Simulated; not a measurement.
# Slab bands of bismuthene, 6 layers

Aim: the slab bands of bismuthene, 6 layers, with their weight on the outer layers.

Calculated with an electronic-structure code; plane-wave DFT, LDA, built-in PAW, in the first sound run; inputs show where later runs differ.

## 1. The structure

The cell holds 12 atoms: 12 Bi. Cell: a = 4.340 Å, b = 4.340 Å, c = 81.840 Å, α = 90.0°, β = 90.0°, γ = 120.0°. Vacuum lies along c.

## 2. Relaxation

The starting cell is a guess, so the in-plane lattice and the atoms are relaxed first, with the slab cut off from its images along the normal.

input.yaml

```yaml
crystal:
  lattice:
    - [4.34, 0.0, 0.0]
    - [-2.17, 3.7585502524, 0.0]
    - [0.0, 0.0, 81.8400000036]
  atoms:
    - { symbol: Bi, position: [0.6666666667, 0.3333333333, 0.34457478] }
    - { symbol: Bi, position: [0.3333333333, 0.6666666667, 0.3658357772] }
    - { symbol: Bi, position: [0.0, 0.0, 0.4024926686] }
    - { symbol: Bi, position: [0.6666666667, 0.3333333333, 0.4237536657] }
    - { symbol: Bi, position: [0.3333333333, 0.6666666667, 0.4604105572] }
    - { symbol: Bi, position: [0.0, 0.0, 0.4816715543] }
    - { symbol: Bi, position: [0.6666666667, 0.3333333333, 0.5183284457] }
    - { symbol: Bi, position: [0.3333333333, 0.6666666667, 0.5395894428] }
    - { symbol: Bi, position: [0.0, 0.0, 0.5762463343] }
    - { symbol: Bi, position: [0.6666666667, 0.3333333333, 0.5975073314] }
    - { symbol: Bi, position: [0.3333333333, 0.6666666667, 0.6341642228] }
    - { symbol: Bi, position: [0.0, 0.0, 0.65542522] }
  periodic: [true, true, false]
kpoints:
  mp_grid: { grid: [12, 12, 1] }
hamiltonian:
  xc: lda
scf:
  occupations: { method: fermi_dirac, width: 0.1 }
  convergence: { dr2_threshold: 1.0e-09 }
relax:
  f_tol: 0.01
  max_steps: 60
  cell: {}
output:
  write_potential: true
  write_density: true
  volumetric_format: npy
```

On the command line:

```bash
$ dft run input.yaml --threads 4 --pin off --max-ram 12288MiB --backend cpu --events-out ev --progress --plain --runs-dir out
```

Numbers of over 12 decimals in the logs are rounded to 6 here.

Output:

```text
Warning: relax.cell: scf.convergence.dr2_threshold = 1e-9 eV is looser than the 9.55418880537e-11 eV advised for a relaxation that steers and ends on the stress (1e-10 eV for each atom of the cell: 12, times the square of relax.cell.stress_2d_tol = 0.05 N/m over 35.4 Å (the atoms' height at the walk's start and 5 Å past either face), 1.411e-2 GPa, over a crystal's default 0.05). What an SCF threshold leaves in a stress goes as its square root, and in the free energy as the threshold itself, and one threshold admits the most on a small cell: [figures from the program's tests cut] Set scf.convergence.dr2_threshold to 9.55418880537e-11 eV or tighter. [rest of the remark cut]
Engine: dft, aarch64-unknown-linux-gnu
Pseudopotentials: kind: paw
Pseudopotential: Bi, paw, valence charge 15, recommended cutoff 420 eV (normal), Bi.paw
Functional definition: SPW92
  exchange = slater_x
  correlation = pw_c
Crystal: 12 atoms, lattice volume = 1334.983 Å³
Basis set: ecut = 420 eV, 26247 PW (Γ)
Bands: 108, of which v1, the nominal top of the filled ones, is band 90 counted from 1 (89 counted from 0)
Symmetry: 12 space group operations
Space group: P-3m1 (ITA 164), of the structure as read, at distance tolerance 1.1e-4 Å
k-points: 19 of 144
Non-local potential: Bi, projectors of the file, l = 0: 2, l = 1: 2, l = 2: 2, l = 3: 2
PAW form: soft (Blöchl's): semilocal exchange-correlation on the pseudo side does not see the compensation charge
PAW frozen core: Bi, regenerated for the run's functional, and the local potential with it (the file was generated under x = pbe(κ = 0.804, μ = 0.219515), c = pbe(β = 0.066725))
PAW one-centre angular grid: Bi, 590 points (default); XC on 64 Gauss nodes
Initial density: superposition of atomic densities (neutral atoms: chi_scale 0, normalization atom), corrected by the library's trained network
Initial wavefunctions: pseudopotential atomic-orbital guess
Functional: x = slater, c = lda
SCF iter   1: F=—  HF=-145028.729944 eV  |F-HF|=—  |Δ(HF+E_count)|=         —  Δρ=1.77e-3  dr2=2.47e-1  ethr=1.77e-3  ⟨swp⟩=14.6  Hψ=12823  notcnv=0
preconditioner: auto → LDOS  [metal: Δε(μ)=0.121 eV  Ē_g=7.770 eV  σ=0.100 eV  W_gap=0.29  n_scr=212 (ndim 8)  ℏωp=7.9 eV  f_vac=0.642  D(μ)=2.31/eV (n_scr^D=14)  β→1.0]
SCF iter   2: F=—  HF=-145028.749916 eV  |F-HF|=—  |Δ(HF+E_count)|=   2.00e-2  Δρ=1.45e-3  dr2=3.79e-1  ethr=1.37e-4  ⟨swp⟩=2.4  Hψ=4176  notcnv=0  defer=15
SCF iter   3: F=—  HF=-145028.731951 eV  |F-HF|=—  |Δ(HF+E_count)|=   1.80e-2  Δρ=8.84e-4  dr2=1.33e-1  ethr=1.37e-4  ⟨swp⟩=3.0  Hψ=3436  notcnv=0  defer=15
SCF iter   4: F=—  HF=-145028.719855 eV  |F-HF|=—  |Δ(HF+E_count)|=   1.21e-2  Δρ=2.09e-4  dr2=6.44e-3  ethr=7.39e-5  ⟨swp⟩=2.1  Hψ=2591  notcnv=0  defer=15
SCF iter   5: F=—  HF=-145028.718828 eV  |F-HF|=—  |Δ(HF+E_count)|=   1.03e-3  Δρ=5.52e-5  dr2=2.40e-4  ethr=3.58e-6  ⟨swp⟩=2.5  Hψ=3119  notcnv=0  defer=15
SCF iter   6: F=—  HF=-145028.718788 eV  |F-HF|=—  |Δ(HF+E_count)|=   4.01e-5  Δρ=1.46e-5  dr2=8.55e-6  ethr=1.33e-7  ⟨swp⟩=3.0  Hψ=4018  notcnv=0  defer=15
SCF iter   7: F=—  HF=-145028.719631 eV  |F-HF|=—  |Δ(HF+E_count)|=   8.43e-4  Δρ=5.83e-6  dr2=1.22e-6  ethr=4.75e-9  ⟨swp⟩=3.1  Hψ=4155  notcnv=0  defer=6
SCF iter   8: F=—  HF=-145028.719631 eV  |F-HF|=—  |Δ(HF+E_count)|=   1.16e-8  Δρ=1.76e-6  dr2=1.55e-7  ethr=6.78e-10  ⟨swp⟩=2.8  Hψ=4117  notcnv=0  defer=6
SCF iter   9: F=—  HF=-145028.719631 eV  |F-HF|=—  |Δ(HF+E_count)|=   8.12e-9  Δρ=5.10e-7  dr2=3.35e-9  ethr=8.61e-11  ⟨swp⟩=3.1  Hψ=3770  notcnv=0  defer=6
SCF iter  10: F=-145028.719631 eV  HF=-145028.719631 eV  |F-HF|=1.46e-10  |Δ(HF+E_count)|=   1.43e-9  Δρ=1.34e-7  dr2=3.20e-10  ethr=1.00e-12  ⟨swp⟩=12.1  Hψ=17038  notcnv=0
SCF 1 converged in 10 iterations: F = -145028.719631 eV  dr2 = 3.20e-10
  greatest PAW one-centre occupation: 0.988 electrons in one spin orbital (limit 2), on the Bi atom at site 9 (counted from 0), in its partial waves of l = 2
relax step   1: F+E_penalty+E_count = -145028.71963074 eV  Δ(F+E_penalty+E_count) = +0.000e0 eV  max|allowed force component| = 6.058e-1 eV/Å  Δτ_max = 0.0000 Å  P = -4.732 N/m  Ω = 1334.983 Å³  fix = [c, alpha, beta]  reactions: c +0.000 N/m  (10 SCF iters, accepted)
Crystal: 12 atoms, lattice volume = 1312.279 Å³
Basis set: ecut = 420 eV, 25515 PW (Γ)
Initial density: handed on by an earlier stage of this run
Initial wavefunctions: those handed on with the density
iter 1 solved again at ethr=3.78e-5 eV; its pass at ethr=3.10e-3 eV (dr2=6.80e-2 eV) is discarded
SCF iter   1: F=—  HF=-145028.861260 eV  |F-HF|=—  |Δ(HF+E_count)|=         —  Δρ=2.24e-3  dr2=6.96e-2  ethr=3.78e-5  ⟨swp⟩=3.8  Hψ=12693  notcnv=0
preconditioner: auto → LDOS  [metal: Δε(μ)=0.128 eV  Ē_g=19.319 eV  σ=0.100 eV  W_gap=0.31  n_scr=200 (ndim 8)  ℏωp=13.8 eV  f_vac=0.647  D(μ)=2.01/eV (n_scr^D=12)  β→1.0]
SCF iter   2: F=—  HF=-145028.860988 eV  |F-HF|=—  |Δ(HF+E_count)|=   2.72e-4  Δρ=1.07e-3  dr2=1.03e-1  ethr=3.78e-5  ⟨swp⟩=2.9  Hψ=4257  notcnv=0
SCF iter   3: F=—  HF=-145028.850090 eV  |F-HF|=—  |Δ(HF+E_count)|=   1.09e-2  Δρ=4.78e-4  dr2=2.91e-2  ethr=3.78e-5  ⟨swp⟩=2.8  Hψ=3600  notcnv=0
SCF iter   4: F=—  HF=-145028.847140 eV  |F-HF|=—  |Δ(HF+E_count)|=   2.95e-3  Δρ=1.50e-4  dr2=8.61e-4  ethr=1.62e-5  ⟨swp⟩=2.3  Hψ=2424  notcnv=0
SCF iter   5: F=—  HF=-145028.846848 eV  |F-HF|=—  |Δ(HF+E_count)|=   2.93e-4  Δρ=4.16e-5  dr2=6.47e-5  ethr=4.78e-7  ⟨swp⟩=2.9  Hψ=4081  notcnv=0
SCF iter   6: F=—  HF=-145028.846830 eV  |F-HF|=—  |Δ(HF+E_count)|=   1.76e-5  Δρ=1.25e-5  dr2=8.28e-6  ethr=3.60e-8  ⟨swp⟩=2.9  Hψ=3958  notcnv=0
SCF iter   7: F=—  HF=-145028.847665 eV  |F-HF|=—  |Δ(HF+E_count)|=   8.35e-4  Δρ=4.24e-6  dr2=3.77e-7  ethr=4.60e-9  ⟨swp⟩=2.7  Hψ=3866  notcnv=0
SCF iter   8: F=—  HF=-145028.847665 eV  |F-HF|=—  |Δ(HF+E_count)|=   1.46e-7  Δρ=1.90e-6  dr2=7.29e-8  ethr=2.09e-10  ⟨swp⟩=3.1  Hψ=4532  notcnv=0
SCF iter   9: F=—  HF=-145028.847665 eV  |F-HF|=—  |Δ(HF+E_count)|=   2.76e-9  Δρ=5.16e-7  dr2=6.12e-9  ethr=4.05e-11  ⟨swp⟩=2.4  Hψ=4035  notcnv=0
SCF iter  10: F=—  HF=-145028.847665 eV  |F-HF|=—  |Δ(HF+E_count)|=   1.89e-9  Δρ=1.56e-7  dr2=1.49e-9  ethr=1.00e-12  ⟨swp⟩=12.4  Hψ=16843  notcnv=0
SCF iter  11: F=-145028.847665 eV  HF=-145028.847665 eV  |F-HF|=1.48e-9  |Δ(HF+E_count)|=   2.15e-9  Δρ=5.11e-8  dr2=8.17e-11  ethr=1.00e-12  ⟨swp⟩=9.5  Hψ=12009  notcnv=0
SCF 2 converged in 11 iterations: F = -145028.847665 eV  dr2 = 8.17e-11
[...]
relax step  13: F+E_penalty+E_count = -145029.60159994 eV  Δ(F+E_penalty+E_count) = -3.235e-2 eV  max|allowed force component| = 6.492e-2 eV/Å  Δτ_max = 0.1449 Å  P = -0.069 N/m  Ω = 1377.955 Å³  energy of the carried Pulay correction = -1.867e-3 eV  fix = [c, alpha, beta]  reactions: c -0.000 N/m  (10 SCF iters, accepted)
relax step  14: F+E_penalty+E_count = -145029.62361072 eV  Δ(F+E_penalty+E_count) = -2.201e-2 eV  max|allowed force component| = 8.215e-2 eV/Å  Δτ_max = 0.2000 Å  P = +0.516 N/m  Ω = 1382.912 Å³  energy of the carried Pulay correction = -2.079e-3 eV  fix = [c, alpha, beta]  reactions: c +0.000 N/m  (10 SCF iters, accepted)
relax step  15: F+E_penalty+E_count = -145029.62957432 eV  Δ(F+E_penalty+E_count) = -5.964e-3 eV  max|allowed force component| = 2.020e-2 eV/Å  Δτ_max = 0.0913 Å  P = +0.115 N/m  Ω = 1395.215 Å³  energy of the carried Pulay correction = -2.601e-3 eV  fix = [c, alpha, beta]  reactions: c +0.000 N/m  (10 SCF iters, accepted)
relax step  16: F+E_penalty+E_count = -145029.62967747 eV  Δ(F+E_penalty+E_count) = -1.031e-4 eV  max|allowed force component| = 8.451e-3 eV/Å  Δτ_max = 0.0043 Å  P = -0.034 N/m  Ω = 1397.153 Å³  energy of the carried Pulay correction = -2.682e-3 eV  fix = [c, alpha, beta]  reactions: c -0.000 N/m  (7 SCF iters, accepted)
Initial wavefunctions: pseudopotential atomic-orbital guess (no wavefunctions were taken with the density)
iter 1 solved again at ethr=5.60e-7 eV; its pass at ethr=3.10e-3 eV (dr2=1.01e-3 eV) is discarded
SCF iter   1: F=—  HF=-145029.627270 eV  |F-HF|=—  |Δ(HF+E_count)|=         —  Δρ=1.56e-4  dr2=1.00e-5  ethr=5.60e-7  ⟨swp⟩=5.5  Hψ=21321  notcnv=0
preconditioner: auto → LDOS  [metal: Δε(μ)=0.056 eV  Ē_g=19.554 eV  σ=0.100 eV  W_gap=0.14  n_scr=212 (ndim 8)  ℏωp=13.3 eV  f_vac=0.694  D(μ)=2.10/eV (n_scr^D=12)  β→1.0]
SCF iter   2: F=—  HF=-145029.632331 eV  |F-HF|=—  |Δ(HF+E_count)|=   5.06e-3  Δρ=8.33e-6  dr2=4.75e-6  ethr=5.57e-9  ⟨swp⟩=4.5  Hψ=6086  notcnv=0
SCF iter   3: F=—  HF=-145029.632317 eV  |F-HF|=—  |Δ(HF+E_count)|=   1.45e-5  Δρ=5.06e-6  dr2=2.79e-6  ethr=2.64e-9  ⟨swp⟩=2.9  Hψ=4261  notcnv=0
SCF iter   4: F=—  HF=-145029.632331 eV  |F-HF|=—  |Δ(HF+E_count)|=   1.41e-5  Δρ=2.21e-6  dr2=1.65e-7  ethr=1.55e-9  ⟨swp⟩=2.1  Hψ=2455  notcnv=0
SCF iter   5: F=—  HF=-145029.632331 eV  |F-HF|=—  |Δ(HF+E_count)|=   1.30e-8  Δρ=5.98e-7  dr2=1.59e-8  ethr=9.17e-11  ⟨swp⟩=2.9  Hψ=4230  notcnv=0
SCF iter   6: F=—  HF=-145029.632331 eV  |F-HF|=—  |Δ(HF+E_count)|=  5.82e-10  Δρ=1.59e-7  dr2=8.04e-9  ethr=8.81e-12  ⟨swp⟩=2.8  Hψ=4123  notcnv=0
SCF iter   7: F=-145029.632331 eV  HF=-145029.632331 eV  |F-HF|=2.56e-9  |Δ(HF+E_count)|=  2.33e-10  Δρ=4.24e-8  dr2=2.20e-10  ethr=1.00e-12  ⟨swp⟩=18.4  Hψ=18986  notcnv=0
SCF 17 converged in 7 iterations: F = -145029.632331 eV  dr2 = 2.20e-10
relax step  17: F+E_penalty+E_count = -145029.63233072 eV  Δ(F+E_penalty+E_count) = -2.653e-3 eV  max|allowed force component| = 8.527e-3 eV/Å  Δτ_max = 0.0000 Å  P = -0.040 N/m  Ω = 1397.153 Å³  fix = [c, alpha, beta]  reactions: c -0.000 N/m  stress off target by 4.00e-2 N/m on what of the cell is left free  SCF on the basis re-selected at this cell (its energy is not comparable with the rows above)  (7 SCF iters)
basis re-selected at this cell: Δ(F+E_penalty+E_count) = -2.653e-3 eV, ΔP = -0.006 N/m vs the last step (what re-selecting the basis moved, of the pressure what is left beyond the Pulay correction that the steps carried, after the strain that the cell walked since its last selection, with what the two solves' SCF thresholds leave and, on support functions, any second-order correction that the steps lacked; it is no m [...]
WARN: The output density's exchange-correlation potential varies sharply where the density is thin. Do not read a vacuum level from v_tot or v_xc, or from such a field of the output density. On a cell that repeats whose density bears no net charge and no dipole along the vacuum's axis use v_es (v_loc + v_h of the components); under efield.dipole_correction with no amplitude use v_es + v_field, which holds any externa [...]
SCF converged after 7 iterations
Free energy (F): -145029.632331 eV
Harris-Foulkes:  -145029.632331 eV  (|F-HF|=2.56e-9)
Internal energy: -145029.558776 eV  (E = F + TS)
E sigma→0 (E₀):  -145029.595553 eV
Entropy (-TS):   -0.073555 eV (-6.130 meV/atom)
Fermi energy:    -4.278762 eV
--- Per-component energies (eV) ---
  E_band       = -3832.364182
  E_kinetic    = 3647.175219
  E_local      = -2193889.785388  (includes V_loc(G=0)·N_el)
  E_nonlocal   = 6758.815636
  E_hartree    = 1092429.033970
  E_xc         = -1807.255201
  E_vxc        = -1737.612459  (∫ρ·V_xc dr)
  E_paw        = -124234.903341  (= ΣΔE_a)
  E_vpaw       = -3469.004882  (= ΣTr[D̂ρ^β])
  E_aug_tail   = -0.006274  (compensation charges beyond the density's cutoff)
  E_ewald      = 1072067.425222
  E_core_change = -0.058618  (= ΣΔE_core)
  E_smearing   = -0.073555  (= −TS)
  E_closure    = -0.000000  (closes the sum)
  Σ components = -145029.632331   (vs F -145029.632331, Δ=0.00e0)
--- Forces (eV/Å), atoms counted from 1 ---
  atom   1  Bi    -0.00000000    -0.00000000     0.00852749
  atom   2  Bi     0.00000000     0.00000000    -0.00710898
  atom   3  Bi    -0.00000000    -0.00000000    -0.00045490
  atom   4  Bi     0.00000000     0.00000000     0.00064302
  atom   5  Bi     0.00000000    -0.00000000    -0.00318503
  atom   6  Bi     0.00000000     0.00000000     0.00027875
  atom   7  Bi     0.00000000    -0.00000000    -0.00027875
  atom   8  Bi     0.00000000     0.00000000     0.00318503
  atom   9  Bi     0.00000000    -0.00000000    -0.00064302
  atom  10  Bi     0.00000000     0.00000000     0.00045490
  atom  11  Bi    -0.00000000    -0.00000000     0.00710898
  atom  12  Bi     0.00000000     0.00000000    -0.00852749
  max |Σ_I F_I| component: 1.85e-17 eV/Å
--- 2D stress c σ (N/m, compression-positive) ---
       -0.040024       0.000000      -0.000000
        0.000000      -0.040024       0.000000
       -0.000000       0.000000      -0.000000
  P = ½ c Tr σ = -0.0400 N/m
--- Band table (eV; the first three rows and the last of 19) ---
  k-point 0: bands = [... 86 lower, -4.9515, -4.8384, -4.8384, -4.6845, -4.6823, -3.5322, -3.5322, -3.4494, ... 14 higher]
  k-point 1: bands = [... 86 lower, -4.8006, -4.7010, -4.4688, -4.2668, -4.1577, -3.6882, -3.6724, -3.4713, ... 14 higher]
  k-point 2: bands = [... 86 lower, -4.9401, -4.9209, -4.8227, -4.3458, -4.0502, -3.4112, -3.2952, -3.1985, ... 14 higher]
  k-point 18: bands = [... 86 lower, -6.1691, -5.4793, -5.4793, -5.4601, -3.4886, -3.4886, -3.4096, -2.6505, ... 14 higher]
  the weakly bound empty levels are not read free of the cell's end (no_gap_told)
--- Relaxed structure (16 steps of the walk, 15 accepted, 1 SCFs on fresh bases) ---
  F+E_penalty+E_count = -145029.63233072 eV   max|allowed force component| = 8.527e-3 eV/Å   (the final SCF, on the basis selected at the relaxed cell)
  cell:  # Å, volume = 1397.1534 Å³
    - [4.439907, 0.0, 0]
    - [-2.219954, 3.845073, 0]
    - [0, 0, 81.8400000036]
  atoms:
    - { symbol: Bi, position: [0.666667, 0.333333, 0.370425] }
    - { symbol: Bi, position: [0.333333, 0.666667, 0.390213] }
    - { symbol: Bi, position: [0, 0, 0.418506] }
    - { symbol: Bi, position: [0.666667, 0.333333, 0.438385] }
    - { symbol: Bi, position: [0.333333, 0.666667, 0.466193] }
    - { symbol: Bi, position: [0, 0, 0.486195] }
    - { symbol: Bi, position: [0.666667, 0.333333, 0.513805] }
    - { symbol: Bi, position: [0.333333, 0.666667, 0.533807] }
    - { symbol: Bi, position: [0, 0, 0.561615] }
    - { symbol: Bi, position: [0.666667, 0.333333, 0.581494] }
    - { symbol: Bi, position: [0.333333, 0.666667, 0.609787] }
    - { symbol: Bi, position: [0, 0, 0.629575] }
```

The job ended after 15 min (4 threads of Arm Neoverse V2, shared host; peak memory 4.2 GiB; 61 min of CPU time).

The steps of the relaxation:

```tsv
step	energy less that of the first step (eV)	largest force component (eV/Å)	volume (Å³)
1	0.0000	0.6058	1334.98
2	-0.1280	0.5924	1312.28
3	-0.2524	0.1445	1303.73
4	-0.3424	0.1217	1307.06
5	-0.4344	0.0877	1319.27
6	-0.5284	0.0774	1329.63
7	-0.6242	0.0721	1338.04
8	-0.7132	0.0628	1346.25
9	-0.7565	0.3598	1355.88
10	-0.6046	0.8540	1367.07
11	-0.8204	0.0626	1363.65
12	-0.8496	0.0813	1366.53
13	-0.8820	0.0649	1377.96
14	-0.9040	0.0821	1382.91
15	-0.9099	0.0202	1395.21
16	-0.9100	0.0085	1397.15
17*	-0.9127	0.0085	1397.15
```

Relaxation steps marked * repeat the geometry before them on a plane-wave basis chosen anew for their cell, so energy and pressure can jump there. Relaxation step 10 was tried and not accepted.

The run keeps the 12 symmetry operations that it works with, so distortions that break them were not tested.

```tsv
cell as run	before	after	change
a (Å)	4.340	4.440	+2.3 %
b (Å)	4.340	4.440	+2.3 %
```

The atoms that moved most (Å, along periodic axes as changes of fractional coordinates times the final cell, across vacuum about the mean position):

```tsv
atom	dx	dy	dz	length
Bi1	0.000	0.000	2.116	2.116
Bi12	0.000	0.000	-2.116	2.116
Bi11	0.000	0.000	-1.995	1.995
Bi2	0.000	0.000	1.995	1.995
Bi10	0.000	0.000	-1.311	1.311
Bi3	0.000	0.000	1.311	1.311
Bi4	0.000	0.000	1.197	1.197
Bi9	0.000	0.000	-1.197	1.197
```

This step gave:

```
energy at zero smearing : -145029.5956 eV
```

The lattice constant a goes from 4.340 to 4.440 Å.

(Continued in part 2 of 3.)

[Logs are printed without paths, hosts, clocks, repeated set-up lines and the standing remarks that a program may print on its own settings, such as how far it seeks lower states.]

[Hosts, paths, dates, database ids (printed as entryN), source tags and the programs' standing remarks are cut or masked in the printed files.]

[Maps of the electrostatic potential energy from the program leave out the sawtooth potential of an applied field or a dipole correction, so their vacuum need not be flat; planar profiles and work functions include it.]
